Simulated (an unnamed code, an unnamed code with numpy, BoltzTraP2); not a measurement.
## Li3SI (invented, antiperovskite type): Seebeck coefficient, 300 K against p-type doping, fitted and tested on a withheld row

System: Li3SI (invented, antiperovskite type), 1 I, 1 S and 3 Li in the cell, space group Pm-3m. Cell as run: a = 4.610, b = 4.610, c = 4.610 Å, angles 90.0, 90.0, 90.0°, 5 atoms. From the study “Carriers in Li3SI (invented, antiperovskite type)”.

Method: DFT LDA, scalar-relativistic, plane waves, PAW (unnamed code). Settings shared by all rows: cutoff 420 eV. Semilocal functionals usually give gaps that are too small, and light masses that are too light along with them. Spin–orbit coupling is left out, which can shift and split bands of the heavier elements. The structure was built on a prototype and is not known to exist; its stability against other structures was not tested.

Boltzmann transport in rigid bands with a constant relaxation time, without phonon drag. Mean of the diagonal.

The table, with one value held back:

```
p-type doping (cm⁻³)  Seebeck coefficient, 300 K (μV/K)
            1.000e17                                  ?
            1.000e18                              652.3
            3.000e18                              557.8
            1.000e19                              454.5
            3.000e19                              361.1
            1.000e20                              261.4
            3.000e20                              176.0
            1.000e21                               98.7
```

Q: Fit the rows given and predict the Seebeck coefficient, 300 K at p-type doping = 1.000e17 cm⁻³.

**Law.** For a non-degenerate semiconductor the Seebeck coefficient moves by (k/e) ln 10 = 198 μV/K for each decade of carriers, a straight line in log10 n. Only rows with |S| over 200 μV/K (a picked bound, near the onset of degeneracy) and past any maximum of |S| are used. In symbols, S = c0 + c1 log10 n, with Seebeck coefficient, 300 K in μV/K.

**Fit.** Least squares on 5 rows: the means are 18.9908 for log10 n and 457.42 for the value; the sums about the means are Sxx = 2.50063 and Sxy = -489.343. So c1 = Sxy/Sxx = -195.688 and c0 = 457.42 − c1 × 18.9908 = 4173.69.

```
p-type doping (cm⁻³)  log10 n  computed     fit  computed − fit
            1.000e18       18     652.3  651.31            0.99
            3.000e18   18.477     557.8  557.96           -0.16
            1.000e19       19     454.5  455.62           -1.12
            3.000e19   19.477     361.1  362.27           -1.17
            1.000e20       20     261.4  259.93            1.47
```

The slope is -196 μV/K a decade, 99 % of the non-degenerate 198.

**Prediction.** At p-type doping = 1.000e17 cm⁻³, log10 n = 17, so the law predicts 846.99 μV/K. The computed value is 850.7 μV/K, 3.71 above the prediction (0.4 % of it). The row lies beyond the fitted rows, so this is an extrapolation. The miss is 3.4 times the rms residual of the fit, 1.08.

Measured cost of this study's runs, whether or not they are used above (unnamed code, LDA, Li3SI, 5 atoms, cutoff 420 eV), all on 4 threads of Arm Neoverse V2, shared host:

| run | k-mesh | dense mesh | runs | wall time |
| --- | --- | --- | --- | --- |
| SCF | 4×4×4 | – | 1 | 0.55 s |
| cell relaxation | 6×6×6 | – | 3 | 1.3 to 6.3 s each |
| SCF, dense-mesh levels and bands, from a saved state | 6×6×6 | 12×12×12 | 1 | 2.5 s |
| SCF and states at listed k-points, from a saved state | 6×6×6 | – | 1 | 3.4 s |

[Launcher and loader lines and one remark on files are left out of these logs.]

[Logs are printed without paths, hosts, clocks, repeated set-up lines and the standing remarks that a program may print on its own settings, such as how far it seeks lower states.]

[Hosts, paths, dates, database ids (printed as entryN), source tags and the programs' standing remarks are cut or masked in the printed files.]
